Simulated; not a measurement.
## The 1T-SnSSe bilayer (AA) between two gates

How do the bands of the 1T-SnSSe bilayer (AA) follow a displacement field between two gates?

Main program and level: unnamed code; plane-wave DFT, PBE-D3(BJ), built-in PAW, in the first sound run; inputs show where later runs differ.

## Step 1: The starting structure

The cell holds 6 atoms: 2 Se, 2 Sn and 2 S. Cell: a = 3.785 Å, b = 3.785 Å, c = 45.246 Å, α = 90.0°, β = 90.0°, γ = 120.0°. Regions: layer 1: 1T-SnSSe, 3 atoms (1 Se, 1 Sn and 1 S); layer 2: 1T-SnSSe, 3 atoms (1 Se, 1 Sn and 1 S). Vacuum lies along c.

## Step 2: Relaxation

The starting cell is a guess, so the in-plane lattice and the atoms are relaxed first, with the slab cut off from its images along the normal.

input.yaml reads:

```yaml
crystal:
  lattice:
    - [3.785, 0.0, 0.0]
    - [-1.8925, 3.2779061533, 0.0]
    - [0.0, 0.0, 45.245742039]
  atoms:
    - { symbol: Se, position: [0.6666666667, 0.3333333333, 0.4210340939] }
    - { symbol: Sn, position: [0.0, 0.0, 0.446526964] }
    - { symbol: S, position: [0.3333333333, 0.6666666667, 0.466295171] }
    - { symbol: Se, position: [0.6666666667, 0.3333333333, 0.533704829] }
    - { symbol: Sn, position: [0.0, 0.0, 0.5591976993] }
    - { symbol: S, position: [0.3333333333, 0.6666666667, 0.5789659061] }
  periodic: [true, true, false]
kpoints:
  mp_grid: { grid: [12, 12, 1] }
hamiltonian:
  xc: pbe
  dispersion: d3bj
scf:
  occupations: { method: fermi_dirac, width: 0.05 }
  convergence: { dr2_threshold: 1.0e-09 }
relax:
  f_tol: 0.004
  max_steps: 90
  cell: {}
output:
  write_potential: true
  write_density: true
  volumetric_format: npy
```

Started as:

```console
$ dft run input.yaml --threads 4 --pin off --max-ram 8192MiB --backend cpu --events-out ev --progress --plain --runs-dir out
```

Numbers of over 12 decimals in the logs are rounded to 6 here.

The log of the run:

```text
Warning: relax.cell: scf.convergence.dr2_threshold = 1e-9 eV is looser than the 2.04097967491e-10 eV advised for a relaxation that steers and ends on the stress (1e-10 eV for each atom of the cell: 6, times the square of relax.cell.stress_2d_tol = 0.05 N/m over 17.1 Å (the atoms' height at the walk's start and 5 Å past either face), 2.916e-2 GPa, over a crystal's default 0.05). What an SCF threshold leaves in a stress goes as its square root, and in the free energy as the threshold itself, and one threshold admits the most on a small cell: [figures from the program's tests cut] Set scf.convergence.dr2_threshold to 2.04097967491e-10 eV or tighter. [rest of the remark cut]
Engine: dft, x86_64-unknown-linux-gnu
Pseudopotentials: kind: paw
Pseudopotential: Se, paw, valence charge 16, recommended cutoff 420 eV (normal), Se.paw
Pseudopotential: Sn, paw, valence charge 14, recommended cutoff 420 eV (normal), Sn.paw
Pseudopotential: S, paw, valence charge 6, recommended cutoff 420 eV (normal), S.paw
Functional definition: PBE
  parameter kappa = 0.804
  parameter beta = 0.066725
  exchange = pbe_x(kappa = kappa, mu = beta*pi^2/3)
  correlation = pbe_c(beta = beta)
Crystal: 6 atoms, lattice volume = 561.358 Å³
Basis set: ecut = 420 eV, 10987 PW (Γ), exchange–correlation on 54×54×640 points (8 copies of the dense FFT grid, shifted against one another)
Bands: 44, of which v1, the nominal top of the filled ones, is band 36 counted from 1 (35 counted from 0)
Symmetry: 6 space group operations
Space group: P3m1 (ITA 156), of the structure as read, at distance tolerance 8.2e-5 Å
k-points: 19 of 144 (time reversal used)
Non-local potential: Se, projectors of the file, l = 0: 2, l = 1: 2, l = 2: 3, l = 3: 1
Non-local potential: Sn, projectors of the file, l = 0: 2, l = 1: 2, l = 2: 2, l = 3: 2
Non-local potential: S, projectors of the file, l = 0: 2, l = 1: 2, l = 2: 2
PAW form: soft (Blöchl's): semilocal exchange-correlation on the pseudo side does not see the compensation charge
PAW one-centre angular grid: Se, 590 points (default); XC on 64 Gauss nodes
PAW one-centre angular grid: Sn, 590 points (default); XC on 64 Gauss nodes
PAW one-centre angular grid: S, 110 points (default); XC on 64 Gauss nodes
Initial density: superposition of atomic densities (neutral atoms: chi_scale 0, normalization atom), corrected by the library's trained network
Initial wavefunctions: pseudopotential atomic-orbital guess
Functional: x = pbe(κ = 0.804, μ = 0.219515), c = pbe(β = 0.066725)
SCF iter   1: F=—  HF=-24789.239287 eV  |F-HF|=—  |Δ(HF+E_count)|=         —  Δρ=2.27e-3  dr2=6.59e-2  ethr=1.77e-3  ⟨swp⟩=16.9  Hψ=5927  notcnv=0  defer=17
preconditioner: auto → Resta (q_TF=auto, 1.937 Å⁻¹)  ε∞=1.5  [insulator: Δε(μ)=0.927 eV  Ē_g=16.733 eV  σ=0.050 eV  W_gap=1.00  n_scr=56 (ndim 8)  ℏωp=11.3 eV  f_vac=0.760  D(μ)=0.00/eV (n_scr^D=0)  ε∞_Penn≈1.5  vacuum switching on, ρ_ref=2.0e-2 e/Å³]
SCF iter   2: F=—  HF=-24789.224903 eV  |F-HF|=—  |Δ(HF+E_count)|=   1.44e-2  Δρ=1.03e-3  dr2=3.47e-2  ethr=9.16e-5  ⟨swp⟩=4.2  Hψ=1953  notcnv=0  defer=52
SCF iter   3: F=—  HF=-24789.221256 eV  |F-HF|=—  |Δ(HF+E_count)|=   3.65e-3  Δρ=5.31e-4  dr2=9.20e-3  ethr=4.82e-5  ⟨swp⟩=3.7  Hψ=1376  notcnv=0  defer=52
SCF iter   4: F=—  HF=-24789.220467 eV  |F-HF|=—  |Δ(HF+E_count)|=   7.89e-4  Δρ=2.79e-4  dr2=1.06e-3  ethr=1.28e-5  ⟨swp⟩=2.4  Hψ=1027  notcnv=0  defer=52
SCF iter   5: F=—  HF=-24789.220759 eV  |F-HF|=—  |Δ(HF+E_count)|=   2.92e-4  Δρ=1.32e-4  dr2=5.73e-4  ethr=1.48e-6  ⟨swp⟩=3.3  Hψ=1508  notcnv=0  defer=52
SCF iter   6: F=—  HF=-24789.220754 eV  |F-HF|=—  |Δ(HF+E_count)|=   4.70e-6  Δρ=5.77e-5  dr2=1.56e-5  ethr=7.96e-7  ⟨swp⟩=2.7  Hψ=1025  notcnv=0  defer=52
SCF iter   7: F=—  HF=-24789.220722 eV  |F-HF|=—  |Δ(HF+E_count)|=   3.27e-5  Δρ=1.98e-5  dr2=1.69e-6  ethr=2.17e-8  ⟨swp⟩=3.5  Hψ=1923  notcnv=0  defer=52
SCF iter   8: F=—  HF=-24789.220777 eV  |F-HF|=—  |Δ(HF+E_count)|=   5.54e-5  Δρ=6.14e-6  dr2=1.72e-7  ethr=2.35e-9  ⟨swp⟩=3.4  Hψ=1778  notcnv=0  defer=52
SCF iter   9: F=—  HF=-24789.220777 eV  |F-HF|=—  |Δ(HF+E_count)|=   1.44e-7  Δρ=1.76e-6  dr2=1.36e-8  ethr=2.39e-10  ⟨swp⟩=3.3  Hψ=1547  notcnv=0  defer=52
SCF iter  10: F=—  HF=-24789.220777 eV  |F-HF|=—  |Δ(HF+E_count)|=   2.84e-8  Δρ=5.17e-7  dr2=1.72e-9  ethr=1.90e-11  ⟨swp⟩=3.5  Hψ=1817  notcnv=0  defer=52
SCF iter  11: F=-24789.220777 eV  HF=-24789.220777 eV  |F-HF|=6.55e-10  |Δ(HF+E_count)|=   5.98e-9  Δρ=1.61e-7  dr2=1.82e-10  ethr=1.39e-12  ⟨swp⟩=12.3  Hψ=6433  notcnv=0
SCF 1 converged in 11 iterations: F = -24789.220777 eV  dr2 = 1.82e-10
  greatest PAW one-centre occupation: 1.000 electrons in one spin orbital (limit 2), on the Se atom at site 3 (counted from 0), in its partial waves of l = 2
relax step   1: F+E_penalty+E_count = -24789.22077714 eV  Δ(F+E_penalty+E_count) = +0.000e0 eV  max|allowed force component| = 5.153e0 eV/Å  Δτ_max = 0.0000 Å  P = +36.476 N/m  Ω = 561.358 Å³  fix = [c, alpha, beta]  reactions: c +0.000 N/m  (11 SCF iters, accepted)
Crystal: 6 atoms, lattice volume = 577.064 Å³
Basis set: ecut = 420 eV, 11215 PW (Γ), exchange–correlation on 54×54×640 points (8 copies of the dense FFT grid, shifted against one another)
Initial density: handed on by an earlier stage of this run
Initial wavefunctions: those handed on with the density
iter 1 solved again at ethr=3.25e-4 eV; its pass at ethr=3.10e-3 eV (dr2=2.34e-1 eV) is discarded
SCF iter   1: F=—  HF=-24792.744328 eV  |F-HF|=—  |Δ(HF+E_count)|=         —  Δρ=5.43e-3  dr2=2.31e-1  ethr=3.25e-4  ⟨swp⟩=4.3  Hψ=5658  notcnv=0
preconditioner: auto → Resta (q_TF=auto, 1.929 Å⁻¹)  ε∞=1.5  [insulator: Δε(μ)=0.818 eV  Ē_g=16.227 eV  σ=0.050 eV  W_gap=1.00  n_scr=56 (ndim 8)  ℏωp=11.1 eV  f_vac=0.754  D(μ)=0.00/eV (n_scr^D=0)  ε∞_Penn≈1.5  vacuum switching on, ρ_ref=1.9e-2 e/Å³]
SCF iter   2: F=—  HF=-24792.695034 eV  |F-HF|=—  |Δ(HF+E_count)|=   4.93e-2  Δρ=2.64e-3  dr2=6.40e-2  ethr=3.21e-4  ⟨swp⟩=5.4  Hψ=1724  notcnv=0
SCF iter   3: F=—  HF=-24792.701362 eV  |F-HF|=—  |Δ(HF+E_count)|=   6.33e-3  Δρ=1.68e-3  dr2=1.32e-1  ethr=8.89e-5  ⟨swp⟩=5.3  Hψ=1932  notcnv=0  defer=17
SCF iter   4: F=—  HF=-24792.687132 eV  |F-HF|=—  |Δ(HF+E_count)|=   1.42e-2  Δρ=1.02e-3  dr2=6.60e-3  ethr=8.89e-5  ⟨swp⟩=4.0  Hψ=1387  notcnv=0  defer=44
SCF iter   5: F=—  HF=-24792.687755 eV  |F-HF|=—  |Δ(HF+E_count)|=   6.23e-4  Δρ=4.08e-4  dr2=4.44e-3  ethr=9.17e-6  ⟨swp⟩=3.7  Hψ=1670  notcnv=0  defer=45
SCF iter   6: F=—  HF=-24792.687304 eV  |F-HF|=—  |Δ(HF+E_count)|=   4.51e-4  Δρ=1.79e-4  dr2=1.76e-4  ethr=6.17e-6  ⟨swp⟩=2.3  Hψ=1096  notcnv=0  defer=43
[...]
[... from here on, the SCF cycles and remarks between the steps are left out ...]
relax step   4: F+E_penalty+E_count = -24794.36299682 eV  Δ(F+E_penalty+E_count) = -3.053e-1 eV  max|allowed force component| = 1.990e-1 eV/Å  Δτ_max = 0.1943 Å  P = +0.155 N/m  Ω = 565.972 Å³  energy of the carried Pulay correction = -5.347e-4 eV  fix = [c, alpha, beta]  reactions: c +0.000 N/m  (13 SCF iters, accepted)
relax step   5: F+E_penalty+E_count = -24794.44566585 eV  Δ(F+E_penalty+E_count) = -8.267e-2 eV  max|allowed force component| = 1.159e-1 eV/Å  Δτ_max = 0.1944 Å  P = -0.997 N/m  Ω = 562.348 Å³  energy of the carried Pulay correction = -1.151e-4 eV  fix = [c, alpha, beta]  reactions: c -0.000 N/m  (13 SCF iters, accepted)
relax step   6: F+E_penalty+E_count = -24794.46821792 eV  Δ(F+E_penalty+E_count) = -2.255e-2 eV  max|allowed force component| = 1.269e-1 eV/Å  Δτ_max = 0.1252 Å  P = -0.390 N/m  Ω = 553.617 Å³  energy of the carried Pulay correction = +9.072e-4 eV  fix = [c, alpha, beta]  reactions: c -0.000 N/m  (13 SCF iters, accepted)
relax step   7: F+E_penalty+E_count = -24794.47130724 eV  Δ(F+E_penalty+E_count) = -3.089e-3 eV  max|allowed force component| = 5.166e-2 eV/Å  Δτ_max = 0.0419 Å  P = -0.087 N/m  Ω = 551.822 Å³  energy of the carried Pulay correction = +1.119e-3 eV  fix = [c, alpha, beta]  reactions: c -0.000 N/m  (10 SCF iters, accepted)
relax step   8: F+E_penalty+E_count = -24794.47159406 eV  Δ(F+E_penalty+E_count) = -2.868e-4 eV  max|allowed force component| = 2.702e-3 eV/Å  Δτ_max = 0.0080 Å  P = -0.018 N/m  Ω = 551.473 Å³  energy of the carried Pulay correction = +1.161e-3 eV  fix = [c, alpha, beta]  reactions: c -0.000 N/m  (9 SCF iters, accepted)
relax step   9: F+E_penalty+E_count = -24794.47100326 eV  Δ(F+E_penalty+E_count) = +5.908e-4 eV  max|allowed force component| = 2.587e-3 eV/Å  Δτ_max = 0.0000 Å  P = -0.060 N/m  Ω = 551.473 Å³  fix = [c, alpha, beta]  reactions: c -0.000 N/m  stress off target by 5.97e-2 N/m on what of the cell is left free  SCF on the basis re-selected at this cell (its energy is not comparable with the rows above)  (7 SCF iters)
relax step  10: F+E_penalty+E_count = -24794.47105972 eV  Δ(F+E_penalty+E_count) = -5.646e-5 eV  max|allowed force component| = 2.048e-3 eV/Å  Δτ_max = 0.0035 Å  P = +0.014 N/m  Ω = 550.926 Å³  energy of the carried Pulay correction = +3.436e-5 eV  fix = [c, alpha, beta]  reactions: c +0.000 N/m  (8 SCF iters, accepted)
iter 1 solved again at ethr=4.90e-7 eV; its pass at ethr=3.10e-3 eV (dr2=3.53e-4 eV) is discarded
SCF iter   1: F=—  HF=-24794.470955 eV  |F-HF|=—  |Δ(HF+E_count)|=         —  Δρ=1.24e-6  dr2=8.26e-9  ethr=4.90e-7  ⟨swp⟩=5.4  Hψ=8462  notcnv=0
eigensolver tolerance schedule: the retry pair's looser diagonalisation over-reported the residual by 42691.50 of it (diagonalisation noise at an unbounded share of the residual, at the tolerance the schedule requests for it); recorded, not acted on — ethr = c·dr2/N_el stays at c = 1.0e-1
preconditioner: auto → Resta (q_TF=auto, 1.944 Å⁻¹)  ε∞=1.5  [insulator: Δε(μ)=0.806 eV  Ē_g=15.722 eV  σ=0.050 eV  W_gap=1.00  n_scr=44 (ndim 8)  ℏωp=11.4 eV  f_vac=0.723  D(μ)=0.00/eV (n_scr^D=0)  ε∞_Penn≈1.5  vacuum switching on, ρ_ref=1.8e-2 e/Å³]
SCF iter   2: F=—  HF=-24794.471026 eV  |F-HF|=—  |Δ(HF+E_count)|=   7.13e-5  Δρ=9.38e-7  dr2=9.08e-9  ethr=1.15e-11  ⟨swp⟩=6.7  Hψ=3567  notcnv=0
SCF iter   3: F=—  HF=-24794.471026 eV  |F-HF|=—  |Δ(HF+E_count)|=   2.39e-9  Δρ=5.59e-7  dr2=2.12e-9  ethr=1.15e-11  ⟨swp⟩=2.5  Hψ=1176  notcnv=0
SCF iter   4: F=—  HF=-24794.471026 eV  |F-HF|=—  |Δ(HF+E_count)|=  7.64e-11  Δρ=4.47e-7  dr2=2.00e-9  ethr=2.94e-12  ⟨swp⟩=2.6  Hψ=1237  notcnv=0
SCF iter   5: F=-24794.471026 eV  HF=-24794.471026 eV  |F-HF|=3.71e-10  |Δ(HF+E_count)|=  1.60e-10  Δρ=2.12e-7  dr2=3.66e-10  ethr=1.39e-12  ⟨swp⟩=13.3  Hψ=6709  notcnv=0
SCF 11 converged in 5 iterations: F = -24794.471026 eV  dr2 = 3.66e-10
relax step  11: F+E_penalty+E_count = -24794.47102603 eV  Δ(F+E_penalty+E_count) = +3.370e-5 eV  max|allowed force component| = 2.029e-3 eV/Å  Δτ_max = 0.0000 Å  P = +0.014 N/m  Ω = 550.926 Å³  fix = [c, alpha, beta]  reactions: c +0.000 N/m  stress off target by 1.37e-2 N/m on what of the cell is left free  SCF on the basis re-selected at this cell (its energy is not comparable with the rows above)  (5 SCF iters)
basis re-selected at this cell: Δ(F+E_penalty+E_count) = +3.370e-5 eV, ΔP = +0.000 N/m vs the last step (what re-selecting the basis moved, of the pressure what is left beyond the Pulay correction that the steps carried, after the strain that the cell walked since its last selection, with what the two solves' SCF thresholds leave and, on support functions, any second-order correction that the steps lacked; it is no m [...]
SCF converged after 5 iterations
Free energy (F): -24794.471026 eV
Harris-Foulkes:  -24794.471026 eV  (|F-HF|=3.71e-10)
Internal energy: -24794.471000 eV  (E = F + TS)
E sigma→0 (E₀):  -24794.471013 eV
Entropy (-TS):   -0.000026 eV (-0.004 meV/atom)
Fermi energy:    -5.679683 eV
--- Per-component energies (eV) ---
  E_band       = -1960.990878
  E_kinetic    = 824.248681
  E_local      = -301448.998846  (includes V_loc(G=0)·N_el)
  E_nonlocal   = -1195.664907
  E_hartree    = 150359.039646
  E_xc         = -1164.029597
  E_vxc        = -559.351440  (∫ρ·V_xc dr)
  E_paw        = -13306.635222  (= ΣΔE_a)
  E_vpaw       = -299.299012  (= ΣTr[D̂ρ^β])
  E_aug_tail   = -0.001197  (compensation charges beyond the density's cutoff)
  E_ewald      = 141139.325110
  E_disp       = -1.754668  (pairwise vdW)
  E_smearing   = -0.000026  (= −TS)
  E_closure    = -0.000000  (closes the sum)
  Σ components = -24794.471026   (vs F -24794.471026, Δ=0.00e0)
--- Forces (eV/Å), atoms counted from 1 ---
  atom   1  Se     0.00000000     0.00000000     0.00128946
  atom   2  Sn    -0.00000000     0.00000000    -0.00059871
  atom   3  S      0.00000000    -0.00000000    -0.00175423
  atom   4  Se     0.00000000     0.00000000     0.00202829
  atom   5  Sn    -0.00000000     0.00000000    -0.00007827
  atom   6  S      0.00000000    -0.00000000    -0.00088845
  max |Σ_I F_I| component: 1.91e-6 eV/Å
--- 2D stress c σ (N/m, compression-positive) ---
        0.013703       0.000000       0.000000
        0.000000       0.013703       0.000000
        0.000000       0.000000       0.000000
  P = ½ c Tr σ = 0.0137 N/m
--- Band table (eV; the first three rows and the last of 19) ---
  k-point 0: bands = [... 32 lower, -6.2699, -6.2699, -6.1100, -6.1100, -4.6849, -3.8950, -2.9636, -2.7035, ... 4 higher]
  k-point 1: bands = [... 32 lower, -6.6877, -6.4482, -6.2915, -6.1137, -4.2637, -3.7582, -2.5365, -2.3101, ... 4 higher]
  k-point 2: bands = [... 32 lower, -7.3171, -6.5587, -6.3779, -6.1608, -3.9983, -3.6891, -2.2065, -1.8396, ... 4 higher]
  k-point 18: bands = [... 32 lower, -7.5820, -7.4187, -6.8576, -6.7313, -4.5385, -3.8736, -1.1364, -1.0320, ... 4 higher]
  the weakly bound empty levels are not read free of the cell's end (no_gap_told)
--- Relaxed structure (9 steps of the walk, 9 accepted, 2 SCFs on fresh bases) ---
  F+E_penalty+E_count = -24794.47102603 eV   max|allowed force component| = 2.029e-3 eV/Å   (the final SCF, on the basis selected at the relaxed cell)
  cell:  # Å, volume = 550.9259 Å³
    - [3.749665, 2.6153360966630795e-18, 0]
    - [-1.874832, 3.247305, 0]
    - [0, 0, 45.245742039]
  atoms:
    - { symbol: Se, position: [0.666667, 0.333333, 0.401050] }
    - { symbol: Sn, position: [-2.1491092943589974e-17, 0, 0.436811] }
    - { symbol: S, position: [0.333333, 0.666667, 0.469114] }
    - { symbol: Se, position: [0.666667, 0.333333, 0.531665] }
    - { symbol: Sn, position: [1.8127344558904932e-17, 0, 0.567393] }
    - { symbol: S, position: [0.333333, 0.666667, 0.599692] }
```

Wall time 5.4 min (4 threads of Intel Xeon at 2.50GHz (Skylake/Cascade Lake), shared host); peak memory 1.1 GiB; 18 min of CPU time.

Relaxation path:

```csv
step,energy less that of the first step (eV),largest force component (eV/Å),volume (Å³)
1,0.0000,5.1528,561.36
2,-3.4664,3.1580,577.06
3,-4.8369,1.3349,574.88
4,-5.1422,0.1990,565.97
5,-5.2249,0.1159,562.35
6,-5.2474,0.1269,553.62
7,-5.2505,0.0517,551.82
8,-5.2508,0.0027,551.47
9*,-5.2502,0.0026,551.47
10,-5.2503,0.0020,550.93
11*,-5.2502,0.0020,550.93
```

Relaxation steps marked * repeat the geometry before them on a plane-wave basis chosen anew for their cell, so energy and pressure can jump there.

The run keeps the 6 symmetry operations that it works with, so distortions that break them were not tested.

```csv
cell as run,before,after,change
a (Å),3.785,3.750,-0.9 %
b (Å),3.785,3.750,-0.9 %
```

The atoms that moved most (Å, along periodic axes as changes of fractional coordinates times the final cell, across vacuum about the mean position):

```csv
atom,dx,dy,dz,length
S6,0.000,0.000,0.938,0.938
Se1,0.000,0.000,-0.904,0.904
Sn2,0.000,0.000,-0.440,0.440
Sn5,0.000,0.000,0.371,0.371
S3,0.000,0.000,0.128,0.128
Se4,0.000,0.000,-0.092,0.092
```

Final coordinates:

```xyz
6
Lattice="3.7497 0.0000 0.0000 -1.8748 3.2473 0.0000 0.0000 0.0000 45.2457" Properties=species:S:1:pos:R:3
Se    1.8748    1.0824   18.1458
Sn    0.0000    0.0000   19.7638
S     0.0000    2.1649   21.2254
Se    1.8748    1.0824   24.0556
Sn    0.0000    0.0000   25.6721
S     0.0000    2.1649   27.1335
```

The lattice constant a goes from 3.785 to 3.750 Å.

(Continued in part 2 of 3.)

[Logs are printed without paths, hosts, clocks, repeated set-up lines and the standing remarks that a program may print on its own settings, such as how far it seeks lower states.]

[Hosts, paths, dates, database ids (printed as entryN), source tags and the programs' standing remarks are cut or masked in the printed files.]

[Maps of the electrostatic potential energy from the program leave out the sawtooth potential of an applied field or a dipole correction, so their vacuum need not be flat; planar profiles and work functions include it.]
